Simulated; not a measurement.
# Angle-resolved view of the (110) face of zinc-blende GaP (30-atom slab)

Aim: the bands that angle-resolved photoemission would see on the (110) face of zinc-blende GaP (30-atom slab), and the vacuum level.

Main program and level: unnamed code; DFT, PBEsol, plane-wave PAW, scalar-relativistic; PAW set soft_1.

## 1. Set-up

The cell holds 30 atoms: 15 P and 15 Ga. Its edges and angles: a = 3.854 Å, b = 5.451 Å, c = 41.281 Å, α = 90.0°, β = 90.0°, γ = 90.0°. It derives from GaP. How the cell was made: stoichiometric; both faces alike; atomic planes: 15. Regions: L1, 2 atoms (1 Ga and 1 P); L2, 2 atoms (1 Ga and 1 P); L3, 2 atoms (1 Ga and 1 P); mid, 2 atoms (1 Ga and 1 P); rest, 22 atoms (11 Ga and 11 P). Vacuum lies along c.

## 2. Relaxation

Levels and vacuum steps follow bond lengths, so the atoms are relaxed first. 10 atoms are held to stand for the bulk.

Contents of input.yaml:

```yaml
crystal:
  lattice:
    - [3.8544390642, 0.0, 0.0]
    - [0.0, 5.451, 0.0]
    - [0.0, 0.0, 41.2810734497]
  atoms:
    - { symbol: P, position: [0.5, 0.25, 0.830430766] }
    - { symbol: Ga, position: [0.0, 0.0, 0.820741096] }
    - { symbol: Ga, position: [0.5, 0.5, 0.780111834] }
    - { symbol: P, position: [0.0, 0.75, 0.780111834] }
    - { symbol: Ga, position: [0.0, 0.0, 0.733426528] }
    - { symbol: P, position: [0.5, 0.25, 0.733426528] }
    - { symbol: Ga, position: [0.5, 0.5, 0.686741223] }
    - { symbol: P, position: [0.0, 0.75, 0.686741223] }
    - { symbol: Ga, position: [0.0, 0.0, 0.640055917] }
    - { symbol: P, position: [0.5, 0.25, 0.640055917] }
    - { symbol: Ga, position: [0.5, 0.5, 0.593370611] }
    - { symbol: P, position: [0.0, 0.75, 0.593370611] }
    - { symbol: Ga, position: [0.0, 0.0, 0.546685306] }
    - { symbol: P, position: [0.5, 0.25, 0.546685306] }
    - { symbol: Ga, position: [0.5, 0.5, 0.5] }
    - { symbol: P, position: [0.0, 0.75, 0.5] }
    - { symbol: Ga, position: [0.0, 0.0, 0.453314694] }
    - { symbol: P, position: [0.5, 0.25, 0.453314694] }
    - { symbol: Ga, position: [0.5, 0.5, 0.406629389] }
    - { symbol: P, position: [0.0, 0.75, 0.406629389] }
    - { symbol: Ga, position: [0.0, 0.0, 0.359944083] }
    - { symbol: P, position: [0.5, 0.25, 0.359944083] }
    - { symbol: Ga, position: [0.5, 0.5, 0.313258777] }
    - { symbol: P, position: [0.0, 0.75, 0.313258777] }
    - { symbol: Ga, position: [0.0, 0.0, 0.266573472] }
    - { symbol: P, position: [0.5, 0.25, 0.266573472] }
    - { symbol: Ga, position: [0.5, 0.5, 0.219888166] }
    - { symbol: P, position: [0.0, 0.75, 0.219888166] }
    - { symbol: Ga, position: [0.0, 0.0, 0.179258904] }
    - { symbol: P, position: [0.5, 0.25, 0.169569234] }
kpoints:
  mp_grid: { grid: [6, 4, 1] }
scf:
  occupations: { method: fermi_dirac, width: 0.02 }
  n_extra_bands: 22
hamiltonian:
  xc: pbesol
  pseudopotentials: { kind: paw, paw: { folder: soft_1 }, xc_functional: pbe }
output:
  forces: true
  write_potential: true
  volumetric_format: []
relax:
  f_tol: 0.03
  max_steps: 45
  constraints: [{ sites: [10, 11, 12, 13, 14, 15, 16, 17, 18, 19] }]
```

Started as:

```
dft run input.yaml --threads 4 --pin off --max-ram 11264MiB --backend cpu --events-out ev --progress --plain --runs-dir out
```

Numbers of over 12 decimals in the logs are rounded to 6 here.

The program printed:

```text
scf.n_extra_bands = 22 over 135 filled bands (N_el = 270.0): the run solves 157 bands
Engine: dft, aarch64-unknown-linux-gnu
Pseudopotentials: kind: paw
Pseudopotential: P, paw, valence charge 5, recommended cutoff 420 eV (normal), soft_1/P.paw
Pseudopotential: Ga, paw, valence charge 13, recommended cutoff 420 eV (normal), soft_1/Ga.paw
Functional definition: PBEsol
  exchange = pbesol_x
  correlation = pbesol_c
Crystal: 30 atoms, lattice volume = 867.338 Å³
Basis set: ecut = 420 eV, 16967 PW (Γ), exchange–correlation on 54×80×576 points (8 copies of the dense FFT grid, shifted against one another)
Bands: 157, of which v1, the nominal top of the filled ones, is band 135 counted from 1 (134 counted from 0)
Symmetry: 4 space group operations
Space group: Pmm2 (ITA 25), of the structure as read, at distance tolerance 9.5e-5 Å
k-points: 12 of 24 (time reversal used)
Non-local potential: P, projectors of the file, l = 0: 2, l = 1: 2, l = 2: 1
Non-local potential: Ga, projectors of the file, l = 0: 2, l = 1: 2, l = 2: 3, l = 3: 1
PAW form: soft (Blöchl's): semilocal exchange-correlation on the pseudo side does not see the compensation charge
PAW frozen core: P, regenerated for the run's functional, and the local potential with it (the file was generated under x = pbe(κ = 0.804, μ = 0.219515), c = pbe(β = 0.066725))
PAW frozen core: Ga, regenerated for the run's functional, and the local potential with it (the file was generated under x = pbe(κ = 0.804, μ = 0.219515), c = pbe(β = 0.066725))
PAW one-centre angular grid: P, 110 points (default); XC on 64 Gauss nodes
PAW one-centre angular grid: Ga, 590 points (default); XC on 64 Gauss nodes
Initial density: superposition of atomic densities (neutral atoms: chi_scale 0, normalization atom)
Initial wavefunctions: pseudopotential atomic-orbital guess
Functional: x = pbesol(κ = 0.804, μ = 0.123457), c = pbesol(β = 0.046)
SCF iter   1: F=—  HF=-67261.676571 eV  |F-HF|=—  |Δ(HF+E_count)|=         —  Δρ=3.89e-2  dr2=1.51e1  ethr=3.10e-3  ⟨swp⟩=9.0  Hψ=9135  notcnv=0  defer=27
preconditioner: auto → Resta (q_TF=auto, 2.246 Å⁻¹)  ε∞=3.6  [insulator: Δε(μ)=1.750 eV  Ē_g=12.806 eV  σ=0.020 eV  W_gap=1.00  n_scr=172 (ndim 8)  ℏωp=20.7 eV  f_vac=0.276  D(μ)=0.00/eV (n_scr^D=0)  ε∞_Penn≈3.6  vacuum switching on, ρ_ref=1.2e-2 e/Å³]
SCF iter   2: F=—  HF=-67258.027253 eV  |F-HF|=—  |Δ(HF+E_count)|=    3.65e0  Δρ=2.16e-2  dr2=2.98e0  ethr=3.10e-3  ⟨swp⟩=4.0  Hψ=3930  notcnv=0  defer=190
SCF iter   3: F=—  HF=-67257.707623 eV  |F-HF|=—  |Δ(HF+E_count)|=   3.20e-1  Δρ=6.08e-3  dr2=4.90e-1  ethr=1.10e-3  ⟨swp⟩=3.2  Hψ=3450  notcnv=0  defer=190
SCF iter   4: F=—  HF=-67257.548373 eV  |F-HF|=—  |Δ(HF+E_count)|=   1.59e-1  Δρ=2.35e-3  dr2=9.75e-2  ethr=1.82e-4  ⟨swp⟩=3.0  Hψ=3918  notcnv=0  defer=198
SCF iter   5: F=—  HF=-67257.552888 eV  |F-HF|=—  |Δ(HF+E_count)|=   4.52e-3  Δρ=8.82e-4  dr2=4.78e-2  ethr=3.61e-5  ⟨swp⟩=4.8  Hψ=2261  notcnv=0  defer=198
SCF iter   6: F=—  HF=-67257.549428 eV  |F-HF|=—  |Δ(HF+E_count)|=   3.46e-3  Δρ=4.50e-4  dr2=1.85e-3  ethr=1.77e-5  ⟨swp⟩=2.9  Hψ=2265  notcnv=0  defer=194
SCF iter   7: F=—  HF=-67257.551181 eV  |F-HF|=—  |Δ(HF+E_count)|=   1.75e-3  Δρ=1.36e-4  dr2=3.70e-4  ethr=6.85e-7  ⟨swp⟩=2.0  Hψ=3294  notcnv=0  defer=194
SCF iter   8: F=—  HF=-67257.551274 eV  |F-HF|=—  |Δ(HF+E_count)|=   9.37e-5  Δρ=4.13e-5  dr2=1.01e-4  ethr=1.37e-7  ⟨swp⟩=2.8  Hψ=3608  notcnv=0  defer=194
SCF iter   9: F=-67257.551264 eV  HF=-67257.551267 eV  |F-HF|=3.05e-6  |Δ(HF+E_count)|=   7.27e-6  Δρ=1.39e-5  dr2=4.90e-6  ethr=8.33e-9  ⟨swp⟩=11.2  Hψ=18518  notcnv=0
SCF 1 converged in 9 iterations: F = -67257.551264 eV  dr2 = 4.90e-6
  greatest PAW one-centre occupation: 0.995 electrons in one spin orbital (limit 2), on the Ga atom at site 28 (counted from 0), in its partial waves of l = 2
relax step   1: F+E_penalty+E_count = -67257.55126393 eV  Δ(F+E_penalty+E_count) = +0.000e0 eV  max|allowed force component| = 2.727e0 eV/Å  Δτ_max = 0.0000 Å  (9 SCF iters, dr2 threshold 2.25e-5 eV, accepted)
Initial density: handed on by an earlier stage of this run
Initial wavefunctions: those handed on with the density
iter 1 solved again at ethr=8.06e-5 eV; its pass at ethr=3.10e-3 eV (dr2=2.18e-1 eV) is discarded
SCF iter   1: F=—  HF=-67258.416421 eV  |F-HF|=—  |Δ(HF+E_count)|=         —  Δρ=6.81e-3  dr2=2.25e-1  ethr=8.06e-5  ⟨swp⟩=2.3  Hψ=6662  notcnv=0  defer=185
preconditioner: auto → Resta (q_TF=auto, 2.246 Å⁻¹)  ε∞=3.4  [insulator: Δε(μ)=1.245 eV  Ē_g=13.323 eV  σ=0.020 eV  W_gap=1.00  n_scr=172 (ndim 8)  ℏωp=20.7 eV  f_vac=0.286  D(μ)=0.00/eV (n_scr^D=0)  ε∞_Penn≈3.4  vacuum switching on, ρ_ref=1.3e-2 e/Å³]
SCF iter   2: F=—  HF=-67258.383895 eV  |F-HF|=—  |Δ(HF+E_count)|=   3.25e-2  Δρ=3.30e-3  dr2=5.96e-2  ethr=8.06e-5  ⟨swp⟩=4.0  Hψ=3516  notcnv=0  defer=185
SCF iter   3: F=—  HF=-67258.381447 eV  |F-HF|=—  |Δ(HF+E_count)|=   2.45e-3  Δρ=1.30e-3  dr2=2.48e-2  ethr=2.21e-5  ⟨swp⟩=2.8  Hψ=2552  notcnv=0  defer=183
SCF iter   4: F=—  HF=-67258.380923 eV  |F-HF|=—  |Δ(HF+E_count)|=   5.24e-4  Δρ=2.71e-4  dr2=2.87e-3  ethr=9.19e-6  ⟨swp⟩=3.1  Hψ=2195  notcnv=0  defer=183
SCF iter   5: F=—  HF=-67258.381059 eV  |F-HF|=—  |Δ(HF+E_count)|=   1.37e-4  Δρ=1.40e-4  dr2=7.77e-4  ethr=1.06e-6  ⟨swp⟩=2.2  Hψ=2562  notcnv=0  defer=180
SCF iter   6: F=-67258.381029 eV  HF=-67258.381016 eV  |F-HF|=1.29e-5  |Δ(HF+E_count)|=   4.27e-5  Δρ=5.19e-5  dr2=2.28e-5  ethr=3.70e-8  ⟨swp⟩=12.0  Hψ=20212  notcnv=0
SCF 2 converged in 6 iterations: F = -67258.381029 eV  dr2 = 2.28e-5
  Residual-converged pass: ⟨swp⟩=1.0  Hψ=1932  notcnv=0  max |occ|·‖R‖ = 7.0e-9 eV (tolerance 1.0e-8 eV)  dr2=2.28e-5  dr2_onsite=6.24e-7  max |Δocc| = 9.7e-25
relax step   2: F+E_penalty+E_count = -67258.38102931 eV  Δ(F+E_penalty+E_count) = -8.298e-1 eV  max|allowed force component| = 9.141e-1 eV/Å  Δτ_max = 0.1953 Å  (6 SCF iters, dr2 threshold 1.00e-4 eV, accepted)
SCF iter   1: F=—  HF=-67258.562277 eV  |F-HF|=—  |Δ(HF+E_count)|=         —  Δρ=5.90e-3  dr2=1.76e-1  ethr=6.53e-4  ⟨swp⟩=4.6  Hψ=5132  notcnv=0  defer=154
preconditioner: auto → Resta (q_TF=auto, 2.246 Å⁻¹)  ε∞=3.4  [insulator: Δε(μ)=1.061 eV  Ē_g=13.331 eV  σ=0.020 eV  W_gap=1.00  n_scr=172 (ndim 8)  ℏωp=20.7 eV  f_vac=0.289  D(μ)=0.00/eV (n_scr^D=0)  ε∞_Penn≈3.4  vacuum switching on, ρ_ref=1.3e-2 e/Å³]
SCF iter   2: F=—  HF=-67258.531396 eV  |F-HF|=—  |Δ(HF+E_count)|=   3.09e-2  Δρ=2.74e-3  dr2=3.66e-2  ethr=6.52e-5  ⟨swp⟩=3.4  Hψ=3984  notcnv=0  defer=177
SCF iter   3: F=—  HF=-67258.530955 eV  |F-HF|=—  |Δ(HF+E_count)|=   4.41e-4  Δρ=1.08e-3  dr2=1.23e-2  ethr=1.35e-5  ⟨swp⟩=3.5  Hψ=3472  notcnv=0  defer=177
SCF iter   4: F=—  HF=-67258.531972 eV  |F-HF|=—  |Δ(HF+E_count)|=   1.02e-3  Δρ=2.57e-4  dr2=2.98e-3  ethr=4.57e-6  ⟨swp⟩=2.2  Hψ=3595  notcnv=0  defer=177
SCF iter   5: F=—  HF=-67258.532168 eV  |F-HF|=—  |Δ(HF+E_count)|=   1.95e-4  Δρ=1.30e-4  dr2=9.82e-4  ethr=1.10e-6  ⟨swp⟩=2.2  Hψ=2194  notcnv=0  defer=177
SCF iter   6: F=-67258.532102 eV  HF=-67258.532091 eV  |F-HF|=1.11e-5  |Δ(HF+E_count)|=   7.72e-5  Δρ=4.20e-5  dr2=1.86e-5  ethr=1.93e-8  ⟨swp⟩=12.1  Hψ=21593  notcnv=0
SCF 3 converged in 6 iterations: F = -67258.532102 eV  dr2 = 1.86e-5
  Residual-converged pass: ⟨swp⟩=1.1  Hψ=1933  notcnv=0  max |occ|·‖R‖ = 7.1e-9 eV (tolerance 1.0e-8 eV)  dr2=1.86e-5  dr2_onsite=4.34e-7  max |Δocc| = 7.4e-24
relax step   3: F+E_penalty+E_count = -67258.53210169 eV  Δ(F+E_penalty+E_count) = -1.511e-1 eV  max|allowed force component| = 1.267e-1 eV/Å  Δτ_max = 0.1908 Å  (6 SCF iters, dr2 threshold 5.22e-5 eV, accepted)
SCF iter   1: F=—  HF=-67258.544647 eV  |F-HF|=—  |Δ(HF+E_count)|=         —  Δρ=2.82e-3  dr2=2.81e-2  ethr=1.48e-4  ⟨swp⟩=4.5  Hψ=4464  notcnv=0  defer=185
preconditioner: auto → Resta (q_TF=auto, 2.246 Å⁻¹)  ε∞=3.4  [insulator: Δε(μ)=1.000 eV  Ē_g=13.326 eV  σ=0.020 eV  W_gap=1.00  n_scr=172 (ndim 8)  ℏωp=20.7 eV  f_vac=0.289  D(μ)=0.00/eV (n_scr^D=0)  ε∞_Penn≈3.4  vacuum switching on, ρ_ref=1.3e-2 e/Å³]
SCF iter   2: F=—  HF=-67258.540433 eV  |F-HF|=—  |Δ(HF+E_count)|=   4.21e-3  Δρ=1.42e-3  dr2=7.60e-3  ethr=1.04e-5  ⟨swp⟩=2.0  Hψ=2375  notcnv=0  defer=185
SCF iter   3: F=—  HF=-67258.540329 eV  |F-HF|=—  |Δ(HF+E_count)|=   1.04e-4  Δρ=2.82e-4  dr2=7.67e-3  ethr=2.82e-6  ⟨swp⟩=3.7  Hψ=2639  notcnv=0  defer=185
SCF iter   4: F=—  HF=-67258.539659 eV  |F-HF|=—  |Δ(HF+E_count)|=   6.71e-4  Δρ=9.48e-5  dr2=1.75e-4  ethr=2.82e-6  ⟨swp⟩=3.3  Hψ=2156  notcnv=0  defer=185
SCF iter   5: F=—  HF=-67258.539498 eV  |F-HF|=—  |Δ(HF+E_count)|=   1.61e-4  Δρ=2.98e-5  dr2=5.78e-5  ethr=6.48e-8  ⟨swp⟩=2.0  Hψ=2488  notcnv=0  defer=185
SCF iter   6: F=—  HF=-67258.539493 eV  |F-HF|=—  |Δ(HF+E_count)|=   4.78e-6  Δρ=1.02e-5  dr2=2.31e-6  ethr=2.14e-8  ⟨swp⟩=2.0  Hψ=2400  notcnv=0  defer=185
SCF iter   7: F=-67258.539493 eV  HF=-67258.539493 eV  |F-HF|=1.59e-7  |Δ(HF+E_count)|=   4.00e-7  Δρ=4.32e-6  dr2=2.63e-7  ethr=3.71e-10  ⟨swp⟩=11.8  Hψ=16172  notcnv=0
SCF 4 converged in 7 iterations: F = -67258.539493 eV  dr2 = 2.63e-7
  greatest PAW one-centre occupation: 0.995 electrons in one spin orbital (limit 2), on the Ga atom at site 1 (counted from 0), in its partial waves of l = 2
relax step   4: F+E_penalty+E_count = -67258.53949346 eV  Δ(F+E_penalty+E_count) = -7.392e-3 eV  max|allowed force component| = 4.098e-2 eV/Å  Δτ_max = 0.0484 Å  (7 SCF iters, dr2 threshold 1.00e-6 eV, accepted)
SCF iter   1: F=—  HF=-67258.541055 eV  |F-HF|=—  |Δ(HF+E_count)|=         —  Δρ=1.16e-3  dr2=4.45e-3  ethr=1.64e-5  ⟨swp⟩=4.8  Hψ=4651  notcnv=0  defer=182
preconditioner: auto → Resta (q_TF=auto, 2.246 Å⁻¹)  ε∞=3.4  [insulator: Δε(μ)=0.993 eV  Ē_g=13.322 eV  σ=0.020 eV  W_gap=1.00  n_scr=172 (ndim 8)  ℏωp=20.7 eV  f_vac=0.289  D(μ)=0.00/eV (n_scr^D=0)  ε∞_Penn≈3.4  vacuum switching on, ρ_ref=1.3e-2 e/Å³]
SCF iter   2: F=—  HF=-67258.540472 eV  |F-HF|=—  |Δ(HF+E_count)|=   5.83e-4  Δρ=5.81e-4  dr2=1.22e-3  ethr=1.65e-6  ⟨swp⟩=1.8  Hψ=2374  notcnv=0  defer=182
SCF iter   3: F=—  HF=-67258.540457 eV  |F-HF|=—  |Δ(HF+E_count)|=   1.53e-5  Δρ=1.49e-4  dr2=1.05e-3  ethr=4.52e-7  ⟨swp⟩=2.1  Hψ=2459  notcnv=0  defer=182
SCF iter   4: F=—  HF=-67258.540375 eV  |F-HF|=—  |Δ(HF+E_count)|=   8.15e-5  Δρ=3.39e-5  dr2=1.99e-5  ethr=3.90e-7  ⟨swp⟩=2.2  Hψ=2081  notcnv=0  defer=182
SCF iter   5: F=—  HF=-67258.540204 eV  |F-HF|=—  |Δ(HF+E_count)|=   1.71e-4  Δρ=1.06e-5  dr2=5.58e-6  ethr=7.37e-9  ⟨swp⟩=2.3  Hψ=2764  notcnv=0  defer=182
SCF iter   6: F=—  HF=-67258.540203 eV  |F-HF|=—  |Δ(HF+E_count)|=   6.10e-7  Δρ=3.10e-6  dr2=2.35e-7  ethr=2.07e-9  ⟨swp⟩=2.0  Hψ=2663  notcnv=0  defer=182
SCF iter   7: F=-67258.540203 eV  HF=-67258.540203 eV  |F-HF|=1.67e-8  |Δ(HF+E_count)|=   2.74e-8  Δρ=1.46e-6  dr2=5.25e-8  ethr=3.70e-11  ⟨swp⟩=10.8  Hψ=14890  notcnv=0
SCF 5 converged in 7 iterations: F = -67258.540203 eV  dr2 = 5.25e-8
relax step   5: F+E_penalty+E_count = -67258.54020335 eV  Δ(F+E_penalty+E_count) = -7.099e-4 eV  max|allowed force component| = 2.165e-2 eV/Å  Δτ_max = 0.0199 Å  (7 SCF iters, accepted)
NSCF: frozen V_eff on 12 k-points
the band table was solved once a step of the walk had ended and its energy, with any forces and stress, was formed, with the checks that follow a solve (8996 applications of the Hamiltonian). They found nothing against the state; the energy, forces and stress were not computed again (output.eigenvalues in the input reference)
WARN: The output density's exchange-correlation potential varies sharply where the density is thin. Do not read a vacuum level from v_tot or v_xc, or from such a field of the output density. On a cell that repeats whose density bears no net charge and no dipole along the vacuum's axis use v_es (v_loc + v_h of the components); under efield.dipole_correction with no amplitude use v_es + v_field, which holds any externa [...]
SCF converged after 7 iterations
Free energy (F): -67258.540203 eV
Harris-Foulkes:  -67258.540203 eV  (|F-HF|=1.67e-8)
Internal energy: -67258.540203 eV  (E = F + TS)
E sigma→0 (E₀):  -67258.540203 eV
Fermi energy:    3.777435 eV
--- Per-component energies (eV) ---
  E_band       = -1894.292453
  E_kinetic    = 2704.439294
  E_local      = -227253.770382  (includes V_loc(G=0)·N_el)
  E_nonlocal   = -891.217306
  E_hartree    = 115761.994741
  E_xc         = -2023.380106
  E_vxc        = -1754.673843  (∫ρ·V_xc dr)
  E_paw        = -37430.010721  (= ΣΔE_a)
  E_vpaw       = -6223.094477  (= ΣTr[D̂ρ^β])
  E_aug_tail   = -0.003059  (compensation charges beyond the density's cutoff)
  E_ewald      = 81859.771208
  E_core_change = 13.636129  (= ΣΔE_core)
  E_smearing   = -0.000000  (= −TS)
  E_closure    = 0.000000  (closes the sum)
  Σ components = -67258.540203   (vs F -67258.540203, Δ=0.00e0)
--- Forces (eV/Å), atoms counted from 1 ---
  atom   1  P      0.00000000     0.00671319     0.00079240
  atom   2  Ga     0.00000000    -0.00151545    -0.00638476
  atom   3  Ga    -0.00000000    -0.00524228    -0.02164750
  atom   4  P     -0.00000000     0.00126927     0.01561674
  atom   5  Ga    -0.00000000    -0.00426058     0.00193414
  atom   6  P      0.00000000    -0.00105691     0.01536968
  atom   7  Ga     0.00000000     0.01237423    -0.01557292
  atom   8  P      0.00000000    -0.00195662     0.00730088
  atom   9  Ga    -0.00000000    -0.00395958     0.00428938
  atom  10  P      0.00000000    -0.00561614     0.00253067
  atom  11  Ga     0.00000000     0.01675813    -0.01582469
  atom  12  P      0.00000000    -0.01119851    -0.05722741
  atom  13  Ga    -0.00000000    -0.00646226    -0.00244775
  atom  14  P      0.00000000     0.00214518    -0.00115925
  atom  15  Ga    -0.00000000     0.00164908    -0.00000000
  atom  16  P      0.00000000     0.00242664     0.00000000
  atom  17  Ga    -0.00000000    -0.00646226     0.00244775
  atom  18  P      0.00000000     0.00214518     0.00115925
  atom  19  Ga    -0.00000000     0.01675813     0.01582469
  atom  20  P      0.00000000    -0.01119851     0.05722741
  atom  21  Ga    -0.00000000    -0.00395958    -0.00428938
  atom  22  P      0.00000000    -0.00561614    -0.00253067
  atom  23  Ga    -0.00000000     0.01237423     0.01557292
  atom  24  P      0.00000000    -0.00195662    -0.00730088
  atom  25  Ga    -0.00000000    -0.00426058    -0.00193414
  atom  26  P      0.00000000    -0.00105691    -0.01536968
  atom  27  Ga    -0.00000000    -0.00524228     0.02164750
  atom  28  P     -0.00000000     0.00126927    -0.01561674
  atom  29  Ga    -0.00000000    -0.00151545     0.00638476
  atom  30  P      0.00000000     0.00671319    -0.00079240
  max |Σ_I F_I| component: 5.91e-5 eV/Å
--- Band table (eV; the first three rows and the last of 12) ---
  k-point 0: bands = [... 131 lower, 3.1807, 3.2251, 3.2512, 3.2895, 4.8574, 4.9258, 5.0379, 5.0626, ... 18 higher]
  k-point 1: bands = [... 131 lower, 2.6765, 2.7413, 2.8548, 2.8748, 4.8702, 4.9908, 5.1984, 5.3544, ... 18 higher]
  k-point 2: bands = [... 131 lower, 2.2359, 2.2413, 2.5044, 2.5113, 4.7847, 4.8429, 4.9668, 5.1429, ... 18 higher]
  k-point 11: bands = [... 131 lower, 2.1307, 2.1470, 2.5131, 2.5633, 4.7443, 4.9030, 5.1291, 5.5419, ... 18 higher]
--- Relaxed structure (5 steps of the walk, 5 accepted, 0 SCFs on fresh bases) ---
  F+E_penalty+E_count = -67258.54020335 eV   max|allowed force component| = 2.165e-2 eV/Å
  atoms:
    - { symbol: P, position: [0.5, 0.275808, 0.830951] }
    - { symbol: Ga, position: [3.0952363598541808e-18, 0.069337, 0.815535] }
    - { symbol: Ga, position: [0.5, 0.496137, 0.781450] }
    - { symbol: P, position: [6.666535342925384e-19, 0.745635, 0.778991] }
    - { symbol: Ga, position: [6.687596019260347e-19, 0.000696705, 0.732302] }
    - { symbol: P, position: [0.5, 0.251779, 0.733503] }
    - { symbol: Ga, position: [0.5, 0.499304, 0.686755] }
    - { symbol: P, position: [3.8092846326639673e-19, 0.749043, 0.686100] }
    - { symbol: Ga, position: [1.807673354237531e-19, 0.00112245, 0.639752] }
    - { symbol: P, position: [0.5, 0.250340, 0.639979] }
    - { symbol: Ga, position: [0.5, 0.5, 0.593371] }
    - { symbol: P, position: [0.0, 0.75, 0.593371] }
    - { symbol: Ga, position: [0.0, 0.0, 0.546685] }
    - { symbol: P, position: [0.5, 0.25, 0.546685] }
    - { symbol: Ga, position: [0.5, 0.5, 0.500000] }
    - { symbol: P, position: [0.0, 0.75, 0.500000] }
    - { symbol: Ga, position: [0.0, 0.0, 0.453315] }
    - { symbol: P, position: [0.5, 0.25, 0.453315] }
    - { symbol: Ga, position: [0.5, 0.5, 0.406629] }
    - { symbol: P, position: [0.0, 0.75, 0.406629] }
    - { symbol: Ga, position: [-1.807673354237506e-19, 0.00112245, 0.360248] }
    - { symbol: P, position: [0.5, 0.250340, 0.360021] }
    - { symbol: Ga, position: [0.5, 0.499304, 0.313245] }
    - { symbol: P, position: [-3.809284632663978e-19, 0.749043, 0.313900] }
    - { symbol: Ga, position: [-6.687596019260365e-19, 0.000696705, 0.267698] }
    - { symbol: P, position: [0.5, 0.251779, 0.266497] }
    - { symbol: Ga, position: [0.5, 0.496137, 0.218550] }
    - { symbol: P, position: [-6.666535342925369e-19, 0.745635, 0.221009] }
    - { symbol: Ga, position: [-3.0952363598541977e-18, 0.069337, 0.184465] }
    - { symbol: P, position: [0.5, 0.275808, 0.169049] }
```

Elapsed: 5.2 min, on 4 threads of Arm Neoverse V1, shared host; peak memory 3 GiB; 20 min of CPU time.

The steps of the relaxation:

```csv
step,energy less that of the first step (eV),largest force component (eV/Å)
1,0.0000,2.7270
2,-0.8298,0.9141
3,-0.9808,0.1267
4,-0.9882,0.0410
5,-0.9889,0.0216
```

Forces are held to the 4 operations that the run works with; a distortion that breaks them can't arise in this run.

The atoms that moved most (Å):

```csv
atom,dx,dy,dz,length
Ga29,0.000,0.378,0.215,0.435
Ga2,0.000,0.378,-0.215,0.435
P1,0.000,0.141,0.021,0.142
P30,0.000,0.141,-0.021,0.142
Ga3,0.000,-0.021,0.055,0.059
Ga27,0.000,-0.021,-0.055,0.059
P28,0.000,-0.024,0.046,0.052
P4,0.000,-0.024,-0.046,0.052
```

A gap read on the k-mesh alone can miss the band edges.

This step gave:

- free energy: -67258.5402 eV
- Fermi energy: 3.777 eV
- symmetry operations: 4
- gap on the k-mesh: 0.9823 eV
- ionisation potential, upper face: 5.297 eV
- upper vacuum level less the lowest empty level (Kohn–Sham affinity): 4.315 eV
- ionisation potential, lower face: 5.297 eV

The relaxation ends 33 meV an atom lower, with a largest force component of 0.022 eV/Å on the free atoms.

[end of part 1 of 3]

[Logs are printed without paths, hosts, clocks, repeated set-up lines and the standing remarks that a program may print on its own settings, such as how far it seeks lower states.]

[Hosts, paths, dates, database ids (printed as entryN), source tags and the programs' standing remarks are cut or masked in the printed files.]

[Maps of the electrostatic potential energy from the program leave out the sawtooth potential of an applied field or a dipole correction, so their vacuum need not be flat; work functions include it.]
